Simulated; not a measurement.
# Simulated STM of Au(111)-c(4x2)-As, fcc site, part 2 of 2

Wanted: filled- and empty-state images of Au(111)-c(4x2)-As, fcc site.

Plane-wave DFT, LDA, built-in PAW (the session's first sound run).

So far, work function, upper face (eV): step 2 (relaxing the slab) 5.12.

## 3. Band densities for the images (continued)

Band density in the cb plane at fractional x = 0.250, with atoms of Au and As within 0.2 Å of it.

Ten even steps from '0' (-0.03 Å⁻³) to '9' (0.22 Å⁻³), each cell a mean:
```
11111111111124322111112233221111111111111111
11111111111246642111111122111111111111111111
11111111111245532111111111111111111111111111
12111111111123321122321111111111111111111111
33211111111112211234642111111111111111111111
45311111111111111146863211111111111111111111
45321111111111111134993222111111111111111111
34211111111111111124532333211111111111111111
22111122211111111112223455421111111111111111
11111134321111111111123423532111111111111111
11111246431111111111123200442111111111111111
11111234321111111111123323542111111111111111
11111122211112211111122455532111111111111111
```
Columns run along c (16.0 Å, from fractional 0.32 to 0.93 of the cell), rows up along b (5.0 Å). Atoms in or near the plane, at fractional coordinates: Au at (0.33, 0.50), Au at (0.42, 0.17), Au at (0.50, 0.84), Au at (0.60, 0.53), As at (0.66, 0.17).

By hand: a state at energy E under a flat barrier decays with κ = 0.512 √(barrier in eV) Å⁻¹. For the window at +0.05 V the mean barrier is 5.15 − (+0.03) = 5.12 eV, so κ = 1.16 Å⁻¹ for states at the zone centre; the fit gives 1.37 Å⁻¹. It is larger, as for states with momentum along the surface, which decay faster.

Over the biases and setpoints the corrugation runs from 0.69 to 1.7 Å.

## 4. A changed input

A run with a changed input: it repeats the earlier run that gave the images with kpoints.mp_grid.grid from [10, 12, 1] to [3, 3, 1]; its output block differs too.

input.yaml reads:

```yaml
crystal:
  lattice:
    - [5.7699913345, 0.0, 0.0]
    - [0.0, 4.9969590753, 0.0]
    - [0.0, 0.0, 26.063815116]
  atoms:
    - { symbol: Au, position: [0.0, 0.0, 0.3261226326] }
    - { symbol: Au, position: [0.25, 0.5, 0.3261226326] }
    - { symbol: Au, position: [0.5, 0.0, 0.3261226326] }
    - { symbol: Au, position: [0.75, 0.5, 0.3261226326] }
    - { symbol: Au, position: [0.0, 0.66666667, 0.4165003876] }
    - { symbol: Au, position: [0.25, 0.16666667, 0.4165003876] }
    - { symbol: Au, position: [0.5, 0.66666667, 0.4165003876] }
    - { symbol: Au, position: [0.75, 0.16666667, 0.4165003876] }
    - { symbol: Au, position: [0.0033186674, 0.3333884936, 0.5048902311] }
    - { symbol: Au, position: [0.25, 0.8363059817, 0.5049948226] }
    - { symbol: Au, position: [0.4966813326, 0.3333884936, 0.5048902311] }
    - { symbol: Au, position: [0.75, 0.8317750086, 0.5047474386] }
    - { symbol: Au, position: [-0.0160560988, -0.0093585958, 0.5949577511] }
    - { symbol: Au, position: [0.25, 0.5317689645, 0.5962072892] }
    - { symbol: Au, position: [0.5160560988, -0.0093585958, 0.5949577511] }
    - { symbol: Au, position: [0.75, 0.4861668658, 0.5927262726] }
    - { symbol: As, position: [0.25, 0.1696508767, 0.6588854158] }
kpoints:
  mp_grid: { grid: [3, 3, 1] }
hamiltonian:
  xc: lda
scf:
  occupations: { method: fermi_dirac, width: 0.05 }
  convergence: { dr2_threshold: 1.0e-09 }
  n_extra_bands: 33
efield:
  axis: 3
  dipole_correction: true
  ramp_position: 0.97
  ramp_width: 0.06
output:
  band_densities: [{ e_range: [-0.4, 0] }, { e_range: [0, 0.4] }]
  write_potential: true
  write_density: true
  volumetric_format: npy
```

Launch:

```
$ dft run input.yaml --threads 4 --pin off --max-ram 12288MiB --backend cpu --events-out ev --progress --plain --runs-dir out
```

The job ended after 27 s (4 threads of Arm Neoverse V2, shared host; peak memory 2.5 GiB).

| quantity | this run | earlier run | difference |
| --- | --- | --- | --- |
| work function, upper face (eV) | 5.173 | 5.148 | 0.026 |
| work function, lower face (eV) | 5.581 | 5.595 | -0.014 |
| dipole along the normal (e·Å) | 0.06501 | 0.07127 | -0.0063 |
| decay constant at -0.4 V (Å⁻¹) | 1.314 | 1.296 | 0.018 |
| corrugation at -0.4 V, setpoint from 3 Å (Å) | 1.575 | 1.748 | -0.17 |
| decay constant at +0.4 V (Å⁻¹) | 1.252 | 1.226 | 0.026 |
| corrugation at +0.4 V, setpoint from 3 Å (Å) | 1.402 | 1.659 | -0.26 |

What moves beyond 0.01 in its unit (for the dipole 0.5 % and 5e-5 e·Å, for corrugations under 0.1 Å a tenth of their size): corrugation at +0.4 V, setpoint from 3 Å (-0.257 Å), dipole along the normal (-0.00627 e·Å), corrugation at -0.4 V, setpoint from 3 Å (-0.173 Å), decay constant at +0.4 V (+0.0261 Å⁻¹) and work function, upper face (+0.0257 eV), among others.

The change shows in the results, which are not taken further.

## 5. The same run with other settings

Another changed input: it repeats the earlier run that gave the images with kpoints.mp_grid.grid from [10, 12, 1] to [3, 4, 1], scf.occupations.width from 0.05 removed and scf.occupations.method from fermi_dirac to tetrahedron; its output block differs too.

Changes to input.yaml since step 4:

```diff
@@ -24,3 +24,3 @@
 kpoints:
-  mp_grid: { grid: [3, 3, 1] }
+  mp_grid: { grid: [3, 4, 1] }
 hamiltonian:
@@ -28,3 +28,3 @@
 scf:
-  occupations: { method: fermi_dirac, width: 0.05 }
+  occupations: { method: tetrahedron }
   convergence: { dr2_threshold: 1.0e-09 }
```

Run time: 37 s. Hardware: 4 threads; peak memory 3 GiB.

| quantity | this run | earlier run | difference |
| --- | --- | --- | --- |
| work function, upper face (eV) | 5.122 | 5.148 | -0.026 |
| work function, lower face (eV) | 5.536 | 5.595 | -0.059 |
| dipole along the normal (e·Å) | 0.06599 | 0.07127 | -0.0053 |
| decay constant at -0.4 V (Å⁻¹) | 1.234 | 1.296 | -0.062 |
| corrugation at -0.4 V, setpoint from 3 Å (Å) | 1.521 | 1.748 | -0.23 |
| decay constant at +0.4 V (Å⁻¹) | 1.252 | 1.226 | 0.026 |
| corrugation at +0.4 V, setpoint from 3 Å (Å) | 1.578 | 1.659 | -0.081 |

What moves beyond 0.01 in its unit (for the dipole 0.5 % and 5e-5 e·Å, for corrugations under 0.1 Å a tenth of their size): corrugation at -0.4 V, setpoint from 3 Å (-0.226 Å), dipole along the normal (-0.00528 e·Å), corrugation at +0.4 V, setpoint from 3 Å (-0.0814 Å), decay constant at -0.4 V (-0.0624 Å⁻¹) and work function, lower face (-0.0592 eV), among others.

The change shows in the results, which are not taken further.

## 6. Outcome

| Property | Result |
| --- | --- |
| work function | 5.15 eV |
| filled states, sample bias -0.05 V, setpoint the mean density at 4.5 Å | corrugation 1.2 Å, highest over As |
| filled states, sample bias -0.4 V, setpoint the mean density at 3 Å | corrugation 1.7 Å, highest over As |
| filled states, sample bias -0.4 V, setpoint the mean density at 4.5 Å | corrugation 0.99 Å, highest over As |
| filled states, sample bias -1.2 V, setpoint the mean density at 3 Å | corrugation 1.6 Å, highest over As |
| filled states, sample bias -1.2 V, setpoint the mean density at 4.5 Å | corrugation 1.0 Å, highest over As |
| empty states, sample bias +0.05 V, setpoint the mean density at 3 Å | corrugation 1.2 Å, highest over As |
| empty states, sample bias +0.05 V, setpoint the mean density at 4.5 Å | corrugation 0.69 Å, highest over As |
| empty states, sample bias +0.4 V, setpoint the mean density at 3 Å | corrugation 1.7 Å, highest over As |
| empty states, sample bias +0.4 V, setpoint the mean density at 4.5 Å | corrugation 0.98 Å, highest over As |
| empty states, sample bias +1.2 V, setpoint the mean density at 3 Å | corrugation 1.5 Å, highest over As |
| empty states, sample bias +1.2 V, setpoint the mean density at 4.5 Å | corrugation 0.92 Å, highest over As |

The bright spots lie over As in the filled states and over As in the empty states, with corrugations from 0.69 to 1.7 Å. Between 3 and 5 Å the density falls as exp(−2κz) with κ from 1.19 to 1.37 Å⁻¹, so the current drops by a factor of 11 to 16 per ångström. Windows of 0.1 eV or less hold few states of the mesh, so their images are sensitive to sampling. The Tersoff-Hamann model takes an s-wave tip and leaves out forces between tip and sample. The in-plane cell was held at the value typed in, not relaxed. Spin-orbit coupling is left out, which matters for the bands of elements this heavy.

[Logs are printed without paths, hosts, clocks, repeated set-up lines and the standing remarks that a program may print on its own settings, such as how far it seeks lower states.]

[Hosts, paths, dates, database ids (printed as entryN), source tags and the programs' standing remarks are cut or masked in the printed files.]
